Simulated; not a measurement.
# Electron–phonon scattering in Re-Rh stack of (100) layers

Aim: how strongly do electrons couple to phonons in Re-Rh stack of (100) layers, and what resistivity does that give?

Calculated with an electronic-structure code; DFT PBEsol, scalar-relativistic, plane waves, PAW; PAW set soft_1.

## Step 1: Set-up

The cell holds 2 atoms: 1 Re and 1 Rh. Cell: a = 2.687 Å, b = 2.687 Å, c = 12.900 Å, α = 90.0°, β = 90.0°, γ = 90.0°. Vacuum lies along c.

## Step 2: Rough relaxation

The start is far from rest, so a relaxation with loose thresholds does the first part.

input.yaml

```yaml
crystal:
  lattice:
    - [2.68701, 0.0, 0.0]
    - [0.0, 2.68701, 0.0]
    - [0.0, 0.0, 12.9]
  atoms:
    - { symbol: Re, position: [0.0, 0.0, 0.42635659] }
    - { symbol: Rh, position: [0.5, 0.5, 0.57364341] }
  periodic: [true, true, false]
kpoints:
  mp_grid: { grid: [8, 8, 1] }
hamiltonian:
  xc: pbesol
  pseudopotentials: { kind: paw, paw: { folder: soft_1 }, xc_functional: pbe }
scf:
  occupations: { method: gaussian, width: 0.1 }
output:
  forces: true
  stress: true
  eigenvalues: true
relax:
  adjacent_minimum: "off"
  f_tol: 0.05
  max_steps: 80
  cell: { stress_2d_tol: 0.02 }
```

Launch:

```console
dft run input.yaml --threads 4 --pin off --max-ram 12288MiB --backend cpu --events-out ev --progress --plain --runs-dir out
```

Numbers of over 12 decimals in the logs are rounded to 6 here.

Output:

```text
Warning: crystal.periodic: the lattice vector that does not repeat stood 0.000° off the slab's normal, 12.900 Å along it as the deck builds it. The run solves the slab on a vector along the normal, 27.600 Å long, with every atom where it was (on the deck's vector they left 11.00 Å outside them, and the widest stretch free of ions among them is 1.90 Å). A fractional position that the run reports is one of the run's ce [...]
The last accepted step is kept in <dir> (removed where the run ends without a failure and the disk answers)
crystal.periodic: the lattice vector that does not repeat stood 0.000° off the slab's normal, 12.900 Å along it as the deck builds it. The run solves the slab on a vector along the normal, 27.600 Å long, with every atom where it was (on the deck's vector they left 11.00 Å outside them, and the widest stretch free of ions among them is 1.90 Å). A fractional position that the run reports is one of the run's cell, which [...]
Engine: dft, aarch64-unknown-linux-gnu
Pseudopotentials: kind: paw
Pseudopotential: Re, paw, valence charge 15, recommended cutoff 420 eV (normal), soft_1/Re.paw
Pseudopotential: Rh, paw, valence charge 17, recommended cutoff 420 eV (normal), soft_1/Rh.paw
Functional definition: PBEsol
  exchange = pbesol_x
  correlation = pbesol_c
Crystal: 2 atoms, lattice volume = 199.273 Å³
Basis set: ecut = 420 eV, 3937 PW (Γ), exchange–correlation on 36×36×384 points (8 copies of the dense FFT grid, shifted against one another)
Bands: 20, of which v1, the nominal top of the filled ones, is band 16 counted from 1 (15 counted from 0)
Symmetry: 8 space group operations
Space group: P4mm (ITA 99), of the structure as read, at distance tolerance 5.8e-5 Å
k-points: 15 of 64
Non-local potential: Re, projectors of the file, l = 0: 3, l = 1: 2, l = 2: 2, l = 3: 1
Non-local potential: Rh, projectors of the file, l = 0: 3, l = 1: 2, l = 2: 2, l = 3: 1
PAW form: soft (Blöchl's): semilocal exchange-correlation on the pseudo side does not see the compensation charge
PAW frozen core: Re, regenerated for the run's functional, and the local potential with it (the file was generated under x = pbe(κ = 0.804, μ = 0.219515), c = pbe(β = 0.066725))
PAW frozen core: Rh, regenerated for the run's functional, and the local potential with it (the file was generated under x = pbe(κ = 0.804, μ = 0.219515), c = pbe(β = 0.066725))
PAW one-centre angular grid: Re, 590 points (default); XC on 64 Gauss nodes
PAW one-centre angular grid: Rh, 590 points (default); XC on 64 Gauss nodes
Initial density: superposition of atomic densities (neutral atoms: chi_scale 0, normalization atom)
Initial wavefunctions: pseudopotential atomic-orbital guess
Functional: x = pbesol(κ = 0.804, μ = 0.123457), c = pbesol(β = 0.046)
SCF iter   1: F=—  HF=-17075.494431 eV  |F-HF|=—  |Δ(HF+E_count)|=         —  Δρ=4.57e-2  dr2=1.39e1  ethr=3.10e-3  ⟨swp⟩=13.3  Hψ=2562  notcnv=0
preconditioner: auto → LDOS  [metal: Δε(μ)=0.021 eV  Ē_g=4.893 eV  σ=0.100 eV  W_gap=0.12  n_scr=16 (ndim 8)  ℏωp=10.5 eV  f_vac=0.766  D(μ)=4.86/eV (n_scr^D=18)  β→1.0]
SCF iter   2: F=—  HF=-17075.833066 eV  |F-HF|=—  |Δ(HF+E_count)|=   3.39e-1  Δρ=4.51e-2  dr2=1.09e1  ethr=3.10e-3  ⟨swp⟩=5.3  Hψ=1172  notcnv=0  defer=2
SCF iter   3: F=—  HF=-17074.194979 eV  |F-HF|=—  |Δ(HF+E_count)|=    1.64e0  Δρ=1.25e-2  dr2=4.56e-1  ethr=3.10e-3  ⟨swp⟩=3.9  Hψ=915  notcnv=0  defer=3
SCF iter   4: F=—  HF=-17074.166671 eV  |F-HF|=—  |Δ(HF+E_count)|=   2.83e-2  Δρ=2.59e-3  dr2=1.40e-2  ethr=1.42e-3  ⟨swp⟩=3.2  Hψ=710  notcnv=0  defer=3
SCF iter   5: F=—  HF=-17074.166140 eV  |F-HF|=—  |Δ(HF+E_count)|=   5.31e-4  Δρ=7.33e-4  dr2=1.18e-3  ethr=4.37e-5  ⟨swp⟩=3.5  Hψ=714  notcnv=0  defer=2
SCF iter   6: F=—  HF=-17074.166526 eV  |F-HF|=—  |Δ(HF+E_count)|=   3.86e-4  Δρ=2.12e-4  dr2=3.77e-4  ethr=3.67e-6  ⟨swp⟩=3.7  Hψ=624  notcnv=0  defer=2
SCF iter   7: F=—  HF=-17074.166555 eV  |F-HF|=—  |Δ(HF+E_count)|=   2.90e-5  Δρ=6.80e-5  dr2=3.62e-5  ethr=1.18e-6  ⟨swp⟩=2.2  Hψ=387  notcnv=0  defer=2
SCF iter   8: F=—  HF=-17074.166529 eV  |F-HF|=—  |Δ(HF+E_count)|=   2.67e-5  Δρ=3.19e-5  dr2=4.46e-6  ethr=1.13e-7  ⟨swp⟩=3.0  Hψ=569  notcnv=0  defer=2
SCF iter   9: F=—  HF=-17074.166532 eV  |F-HF|=—  |Δ(HF+E_count)|=   2.90e-6  Δρ=1.71e-5  dr2=1.05e-6  ethr=1.39e-8  ⟨swp⟩=3.9  Hψ=651  notcnv=0  defer=2
SCF iter  10: F=-17074.166532 eV  HF=-17074.166532 eV  |F-HF|=2.54e-7  |Δ(HF+E_count)|=   1.47e-7  Δρ=5.37e-6  dr2=6.16e-8  ethr=3.13e-10  ⟨swp⟩=11.5  Hψ=2235  notcnv=0
SCF 1 converged in 10 iterations: F = -17074.166532 eV  dr2 = 6.16e-8
  greatest PAW one-centre occupation: 0.999 electrons in one spin orbital (limit 2), on the Re atom at site 0 (counted from 0), in its partial waves of l = 0
relax step   1: F+E_penalty+E_count = -17074.16653211 eV  Δ(F+E_penalty+E_count) = +0.000e0 eV  max|allowed force component| = 1.933e0 eV/Å  Δτ_max = 0.0000 Å  P = -9.756 N/m  Ω = 199.273 Å³  fix = [c, alpha, beta]  reactions: c -0.000 N/m  (10 SCF iters, dr2 threshold 1.00e-7 eV, accepted)
Crystal: 2 atoms, lattice volume = 183.325 Å³
Basis set: ecut = 420 eV, 3625 PW (Γ), exchange–correlation on 36×36×384 points (8 copies of the dense FFT grid, shifted against one another)
Initial density: handed on by an earlier stage of this run
Initial wavefunctions: those handed on with the density
SCF iter   1: F=—  HF=-17074.090192 eV  |F-HF|=—  |Δ(HF+E_count)|=         —  Δρ=1.71e-2  dr2=1.94e0  ethr=3.10e-3  ⟨swp⟩=11.1  Hψ=2272  notcnv=0
preconditioner: auto → LDOS  [metal: Δε(μ)=0.039 eV  Ē_g=6.070 eV  σ=0.100 eV  W_gap=0.21  n_scr=16 (ndim 8)  ℏωp=11.0 eV  f_vac=0.785  D(μ)=2.41/eV (n_scr^D=12)  β→1.0]
SCF iter   2: F=—  HF=-17074.066912 eV  |F-HF|=—  |Δ(HF+E_count)|=   2.33e-2  Δρ=1.33e-2  dr2=6.30e-1  ethr=3.10e-3  ⟨swp⟩=3.1  Hψ=772  notcnv=0  defer=2
SCF iter   3: F=—  HF=-17073.968636 eV  |F-HF|=—  |Δ(HF+E_count)|=   9.83e-2  Δρ=2.82e-3  dr2=7.23e-3  ethr=1.97e-3  ⟨swp⟩=2.7  Hψ=537  notcnv=0  defer=2
SCF iter   4: F=—  HF=-17073.969513 eV  |F-HF|=—  |Δ(HF+E_count)|=   8.77e-4  Δρ=1.05e-3  dr2=4.88e-3  ethr=2.26e-5  ⟨swp⟩=5.0  Hψ=1026  notcnv=0  defer=3
SCF iter   5: F=—  HF=-17073.969387 eV  |F-HF|=—  |Δ(HF+E_count)|=   1.25e-4  Δρ=2.83e-4  dr2=9.18e-5  ethr=1.53e-5  ⟨swp⟩=3.0  Hψ=495  notcnv=0  defer=3
SCF iter   6: F=—  HF=-17073.969598 eV  |F-HF|=—  |Δ(HF+E_count)|=   2.10e-4  Δρ=7.68e-5  dr2=1.16e-5  ethr=2.87e-7  ⟨swp⟩=4.1  Hψ=762  notcnv=0  defer=3
SCF iter   7: F=—  HF=-17073.969603 eV  |F-HF|=—  |Δ(HF+E_count)|=   5.21e-6  Δρ=2.51e-5  dr2=3.12e-6  ethr=3.61e-8  ⟨swp⟩=4.0  Hψ=748  notcnv=0  defer=3
[...]
SCF iter   9: F=—  HF=-17074.389319 eV  |F-HF|=—  |Δ(HF+E_count)|=   1.69e-5  Δρ=5.67e-5  dr2=9.71e-6  ethr=6.98e-8  ⟨swp⟩=3.2  Hψ=538  notcnv=0  defer=3
SCF iter  10: F=—  HF=-17074.389317 eV  |F-HF|=—  |Δ(HF+E_count)|=   1.71e-6  Δρ=1.41e-5  dr2=5.48e-7  ethr=3.03e-8  ⟨swp⟩=3.5  Hψ=650  notcnv=0  defer=3
SCF iter  11: F=—  HF=-17074.389312 eV  |F-HF|=—  |Δ(HF+E_count)|=   5.24e-6  Δρ=3.01e-6  dr2=4.80e-8  ethr=1.71e-9  ⟨swp⟩=3.2  Hψ=642  notcnv=0  defer=3
SCF iter  12: F=—  HF=-17074.389312 eV  |F-HF|=—  |Δ(HF+E_count)|=   2.97e-8  Δρ=1.54e-6  dr2=6.16e-9  ethr=1.50e-10  ⟨swp⟩=4.1  Hψ=666  notcnv=0  defer=3
SCF iter  13: F=—  HF=-17074.389312 eV  |F-HF|=—  |Δ(HF+E_count)|=   1.24e-9  Δρ=3.63e-7  dr2=1.87e-10  ethr=1.93e-11  ⟨swp⟩=3.4  Hψ=596  notcnv=0  defer=3
SCF iter  14: F=—  HF=-17074.389312 eV  |F-HF|=—  |Δ(HF+E_count)|=   1.38e-9  Δρ=1.23e-7  dr2=2.71e-11  ethr=1.00e-12  ⟨swp⟩=3.1  Hψ=574  notcnv=0  defer=3
SCF iter  15: F=-17074.389312 eV  HF=-17074.389312 eV  |F-HF|=9.46e-11  |Δ(HF+E_count)|=  5.82e-11  Δρ=3.73e-8  dr2=1.62e-12  ethr=1.00e-12  ⟨swp⟩=13.9  Hψ=2532  notcnv=0
SCF 3 converged in 15 iterations: F = -17074.389312 eV  dr2 = 1.62e-12
relax step   3: F+E_penalty+E_count = -17074.38931182 eV  Δ(F+E_penalty+E_count) = -2.228e-1 eV  max|allowed force component| = 7.573e-1 eV/Å  Δτ_max = 0.0497 Å  P = -2.315 N/m  Ω = 193.299 Å³  energy of the carried Pulay correction = +4.244e-4 eV  fix = [c, alpha, beta]  reactions: c -0.000 N/m  (15 SCF iters, accepted)
[...]
relax step   4: F+E_penalty+E_count = -17074.41381868 eV  Δ(F+E_penalty+E_count) = -2.451e-2 eV  max|allowed force component| = 2.054e-1 eV/Å  Δτ_max = 0.0227 Å  P = +0.432 N/m  Ω = 192.298 Å³  energy of the carried Pulay correction = +4.967e-4 eV  fix = [c, alpha, beta]  reactions: c +0.000 N/m  (7 SCF iters, dr2 threshold 2.00e-7 eV, accepted)
[...]
relax step   5: F+E_penalty+E_count = -17074.41776660 eV  Δ(F+E_penalty+E_count) = -3.948e-3 eV  max|allowed force component| = 3.938e-2 eV/Å  Δτ_max = 0.0142 Å  P = +0.640 N/m  Ω = 193.471 Å³  energy of the carried Pulay correction = +4.119e-4 eV  fix = [c, alpha, beta]  reactions: c +0.000 N/m  (6 SCF iters, dr2 threshold 2.00e-7 eV, accepted)
[...]
relax step   6: F+E_penalty+E_count = -17074.41828207 eV  Δ(F+E_penalty+E_count) = -5.155e-4 eV  max|allowed force component| = 8.098e-3 eV/Å  Δτ_max = 0.0014 Å  P = +0.091 N/m  Ω = 194.242 Å³  energy of the carried Pulay correction = +3.565e-4 eV  fix = [c, alpha, beta]  reactions: c +0.000 N/m  (5 SCF iters, dr2 threshold 2.00e-7 eV, accepted)
[...]
relax step   7: F+E_penalty+E_count = -17074.41828538 eV  Δ(F+E_penalty+E_count) = -3.312e-6 eV  max|allowed force component| = 5.817e-4 eV/Å  Δτ_max = 0.0001 Å  P = +0.004 N/m  Ω = 194.351 Å³  energy of the carried Pulay correction = +3.487e-4 eV  fix = [c, alpha, beta]  reactions: c +0.000 N/m  (4 SCF iters, dr2 threshold 1.47e-8 eV, accepted)
Initial wavefunctions: pseudopotential atomic-orbital guess (no wavefunctions were taken with the density)
iter 1 solved again at ethr=6.68e-7 eV; its pass at ethr=3.10e-3 eV (dr2=2.14e-4 eV) is discarded
SCF iter   1: F=—  HF=-17074.417894 eV  |F-HF|=—  |Δ(HF+E_count)|=         —  Δρ=2.64e-5  dr2=2.69e-7  ethr=6.68e-7  ⟨swp⟩=6.0  Hψ=3843  notcnv=0
eigensolver tolerance schedule: the retry pair's looser diagonalisation over-reported the residual by 794.39 of it (diagonalisation noise at 0.21 of the residual, at the tolerance the schedule requests for it); recorded, not acted on — ethr = c·dr2/N_el stays at c = 1.0e-1
SCF iter   2: F=—  HF=-17074.417877 eV  |F-HF|=—  |Δ(HF+E_count)|=   1.73e-5  Δρ=1.23e-5  dr2=2.70e-7  ethr=8.39e-10  ⟨swp⟩=5.2  Hψ=996  notcnv=0
SCF iter   3: F=—  HF=-17074.417877 eV  |F-HF|=—  |Δ(HF+E_count)|=   4.82e-8  Δρ=3.48e-6  dr2=2.74e-8  ethr=8.39e-10  ⟨swp⟩=3.0  Hψ=629  notcnv=0
SCF iter   4: F=—  HF=-17074.417877 eV  |F-HF|=—  |Δ(HF+E_count)|=   6.11e-9  Δρ=7.91e-7  dr2=9.61e-10  ethr=8.58e-11  ⟨swp⟩=3.7  Hψ=664  notcnv=0
SCF iter   5: F=—  HF=-17074.417877 eV  |F-HF|=—  |Δ(HF+E_count)|=   1.69e-9  Δρ=1.75e-7  dr2=1.87e-10  ethr=3.00e-12  ⟨swp⟩=3.8  Hψ=721  notcnv=0
SCF iter   6: F=—  HF=-17074.417877 eV  |F-HF|=—  |Δ(HF+E_count)|=   1.03e-9  Δρ=6.20e-8  dr2=3.93e-11  ethr=1.00e-12  ⟨swp⟩=2.6  Hψ=453  notcnv=0
SCF iter   7: F=—  HF=-17074.417877 eV  |F-HF|=—  |Δ(HF+E_count)|=  3.64e-10  Δρ=3.41e-8  dr2=8.96e-12  ethr=1.00e-12  ⟨swp⟩=1.5  Hψ=345  notcnv=0
SCF iter   8: F=-17074.417877 eV  HF=-17074.417877 eV  |F-HF|=5.46e-11  |Δ(HF+E_count)|=  1.09e-11  Δρ=1.27e-8  dr2=2.66e-13  ethr=1.00e-12  ⟨swp⟩=14.5  Hψ=2306  notcnv=0
SCF 8 converged in 8 iterations: F = -17074.417877 eV  dr2 = 2.66e-13
relax step   8: F+E_penalty+E_count = -17074.41787720 eV  Δ(F+E_penalty+E_count) = +4.082e-4 eV  max|allowed force component| = 9.071e-4 eV/Å  Δτ_max = 0.0000 Å  P = +0.011 N/m  Ω = 194.351 Å³  fix = [c, alpha, beta]  reactions: c +0.000 N/m  stress off target by 1.15e-2 N/m on what of the cell is left free  SCF on the basis re-selected at this cell (its energy is not comparable with the rows above)  (8 SCF iters)
basis re-selected at this cell: Δ(F+E_penalty+E_count) = +4.082e-4 eV, ΔP = +0.007 N/m vs the last step (what re-selecting the basis moved, of the pressure what is left beyond the Pulay correction that the steps carried, after the strain that the cell walked since its last selection, with what the two solves' SCF thresholds leave and, on support functions, any second-order correction that the steps lacked; it is no m [...]
SCF converged after 8 iterations
Free energy (F): -17074.417877 eV
Harris-Foulkes:  -17074.417877 eV  (|F-HF|=5.46e-11)
Internal energy: -17074.411909 eV  (E = F + TS)
E sigma→0 (E₀):  -17074.414893 eV
Entropy (-TS):   -0.005968 eV (-2.984 meV/atom)
Fermi energy:    -5.016991 eV
--- Per-component energies (eV) ---
  E_band       = -1055.692375
  E_kinetic    = 1060.284634
  E_local      = -78631.923765  (includes V_loc(G=0)·N_el)
  E_nonlocal   = 386.523520
  E_hartree    = 38557.356632
  E_xc         = -552.340519
  E_vxc        = -539.335497  (∫ρ·V_xc dr)
  E_paw        = -12117.885304  (= ΣΔE_a)
  E_vpaw       = -445.954686  (= ΣTr[D̂ρ^β])
  E_aug_tail   = 0.000146  (compensation charges beyond the density's cutoff)
  E_ewald      = 34223.063221
  E_core_change = 0.509527  (= ΣΔE_core)
  E_smearing   = -0.005968  (= −TS)
  E_closure    = -0.000000  (closes the sum)
  Σ components = -17074.417877   (vs F -17074.417877, Δ=0.00e0)
--- Forces (eV/Å), atoms counted from 1 ---
  atom   1  Re    -0.00000000     0.00000000    -0.00090698
  atom   2  Rh     0.00000000     0.00000000     0.00090728
  max |Σ_I F_I| component: 2.93e-7 eV/Å
--- 2D stress c σ (N/m, compression-positive) ---
        0.011470      -0.000000       0.000000
       -0.000000       0.011470      -0.000000
        0.000000      -0.000000       0.000000
  P = ½ c Tr σ = 0.0115 N/m
--- Band table (eV; the first three rows and the last of 15) ---
  k-point 0: bands = [... 12 lower, -6.8908, -6.8908, -6.3160, -5.7776, -5.1823, -2.8245, -2.8240, -2.8240]
  k-point 1: bands = [... 12 lower, -7.4872, -6.8815, -5.8657, -5.5961, -5.5289, -4.3512, -2.7123, -2.1810]
  k-point 2: bands = [... 12 lower, -7.3308, -6.9331, -6.3749, -6.2236, -5.1847, -4.0362, -3.1179, -2.3814]
  k-point 14: bands = [... 12 lower, -5.1385, -5.1385, -4.9236, -3.6013, -3.2044, 0.3998, 0.6670, 0.6670]
--- Relaxed structure (7 steps of the walk, 6 accepted, 1 SCFs on fresh bases) ---
  F+E_penalty+E_count = -17074.41787720 eV   max|allowed force component| = 9.071e-4 eV/Å   (the final SCF, on the basis selected at the relaxed cell)
  cell:  # Å, volume = 194.3511 Å³
    - [2.653621, 0, 0]
    - [0, 2.653621, 0]
    - [0, 0, 27.599999956]
  atoms:
    - { symbol: Re, position: [6.367949534729205e-18, 0, 0.202466] }
    - { symbol: Rh, position: [0.500000, 0.500000, 0.264925] }
```

Wall time 16 s (4 threads of Arm Neoverse V2, shared host); peak memory 0.47 GiB.

Relaxation path:

| step | energy less that of the first step (eV) | largest force component (eV/Å) | volume (Å³) |
| --- | --- | --- | --- |
| 1 | 0.0000 | 1.9331 | 199.27 |
| 2 | 0.1969 | 3.8668 | 183.33 |
| 3 | -0.2228 | 0.7573 | 193.30 |
| 4 | -0.2473 | 0.2054 | 192.30 |
| 5 | -0.2512 | 0.0394 | 193.47 |
| 6 | -0.2517 | 0.0081 | 194.24 |
| 7 | -0.2518 | 0.0006 | 194.35 |
| 8* | -0.2513 | 0.0009 | 194.35 |

Relaxation steps marked * repeat the geometry before them on a plane-wave basis chosen anew for their cell, so energy and pressure can jump there. Relaxation step 2 was tried and not accepted.

Forces are held to the 8 operations that the run works with; a distortion that breaks them can't arise in this run.

| cell as run | before | after | change |
| --- | --- | --- | --- |
| a (Å) | 2.687 | 2.654 | -1.2 % |
| b (Å) | 2.687 | 2.654 | -1.2 % |

The atoms that moved most (Å, along periodic axes as changes of fractional coordinates times the final cell, across vacuum about the mean position):

| atom | dx | dy | dz | length |
| --- | --- | --- | --- | --- |
| Re1 | 0.000 | 0.000 | 0.088 | 0.088 |
| Rh2 | 0.000 | 0.000 | -0.088 | 0.088 |

Final coordinates:

```
Re Rh
1.0
     2.65362    0.00000    0.00000
     0.00000    2.65362    0.00000
     0.00000    0.00000   27.60000
Re Rh
1 1
Direct
  0.00000 0.00000 0.20247
  0.50000 0.50000 0.26493
```

Numbers from this step:

| Quantity | Value |
| --- | --- |
| metallic on mesh | yes |
| gap on the k-mesh | 0 eV |

The relaxation ends with a largest force component of 9.1e-4 eV/Å.

## Step 3: Relaxation

Lattice constant and positions set the bands and the force constants, so the cell is relaxed first.

input.yaml, the sections that differ from step 2:

```yaml
crystal:
  lattice:
    - [2.6536211874, 0.0, 0.0]
    - [0.0, 2.6536211874, 0.0]
    - [0.0, 0.0, 27.599999956]
  atoms:
    - { symbol: Re, position: [0.0, 0.0, 0.2024662509] }
    - { symbol: Rh, position: [0.5, 0.5, 0.2649250542] }
  periodic: [true, true, false]
kpoints:
  mp_grid: { grid: [12, 12, 1] }
relax:
  adjacent_minimum: "off"
  f_tol: 0.005
  max_steps: 80
  cell: { stress_2d_tol: 0.02 }
# hamiltonian, scf, output: as in step 2
```

Output:

```text
[the first part of the log is left out]
  E_xc         = -552.338244
  E_vxc        = -539.337409  (∫ρ·V_xc dr)
  E_paw        = -12117.911082  (= ΣΔE_a)
  E_vpaw       = -445.949907  (= ΣTr[D̂ρ^β])
  E_aug_tail   = 0.000131  (compensation charges beyond the density's cutoff)
  E_ewald      = 34560.158502
  E_core_change = 0.509527  (= ΣΔE_core)
  E_smearing   = -0.009365  (= −TS)
  E_closure    = -0.000000  (closes the sum)
  Σ components = -17074.410039   (vs F -17074.410039, Δ=0.00e0)
--- Forces (eV/Å), atoms counted from 1 ---
[...]
--- 2D stress c σ (N/m, compression-positive) ---
        0.000092       0.000000       0.000000
        0.000000       0.000092       0.000000
        0.000000       0.000000       0.000000
  P = ½ c Tr σ = 0.0001 N/m
--- Band table (eV; the first three rows and the last of 28) ---
[...]
--- Relaxed structure (5 steps of the walk, 5 accepted, 1 SCFs on fresh bases) ---
[...]
cell:  # Å, volume = 192.0912 Å³
    - [2.638149, 0, 0]
    - [0, 2.638149, 0]
    - [0, 0, 27.599999956]
  atoms:
    - { symbol: Re, position: [-1.1633431039455395e-18, 0, 0.201891] }
    - { symbol: Rh, position: [0.5, 0.5, 0.265501] }
```

Elapsed: 20 s, on 4 threads; peak memory 0.51 GiB.

Step by step:

| step | energy less that of the first step (eV) | largest force component (eV/Å) | volume (Å³) |
| --- | --- | --- | --- |
| 1 | 0.0000 | 0.1789 | 194.35 |
| 2 | -0.0038 | 0.0161 | 192.70 |
| 3 | -0.0041 | 0.0291 | 191.92 |
| 4 | -0.0041 | 0.0062 | 192.08 |
| 5 | -0.0041 | 0.0001 | 192.09 |
| 6 | -0.0039 | 0.0003 | 192.09 |

The log counts 1 steps on a newly chosen plane-wave basis, not all of them marked here; energy and pressure can jump at such steps.

| cell as run | before | after | change |
| --- | --- | --- | --- |
| a (Å) | 2.654 | 2.638 | -0.6 % |
| b (Å) | 2.654 | 2.638 | -0.6 % |

The atoms that moved most (Å, along periodic axes as changes of fractional coordinates times the final cell, across vacuum about the mean position):

| atom | dx | dy | dz | length |
| --- | --- | --- | --- | --- |
| Re1 | 0.000 | 0.000 | -0.016 | 0.016 |
| Rh2 | 0.000 | 0.000 | 0.016 | 0.016 |

The relaxed structure:

```
Re Rh
1.0
     2.63815    0.00000    0.00000
     0.00000    2.63815    0.00000
     0.00000    0.00000   27.60000
Re Rh
1 1
Direct
  0.00000 0.00000 0.20189
  0.50000 0.50000 0.26550
```

The relaxation ends with a largest force component of 2.5e-4 eV/Å.

[end of part 1 of 5]

[Logs are printed without paths, hosts, clocks, repeated set-up lines and the standing remarks that a program may print on its own settings, such as how far it seeks lower states.]

[Hosts, paths, dates, database ids (printed as entryN), source tags and the programs' standing remarks are cut or masked in the printed files.]
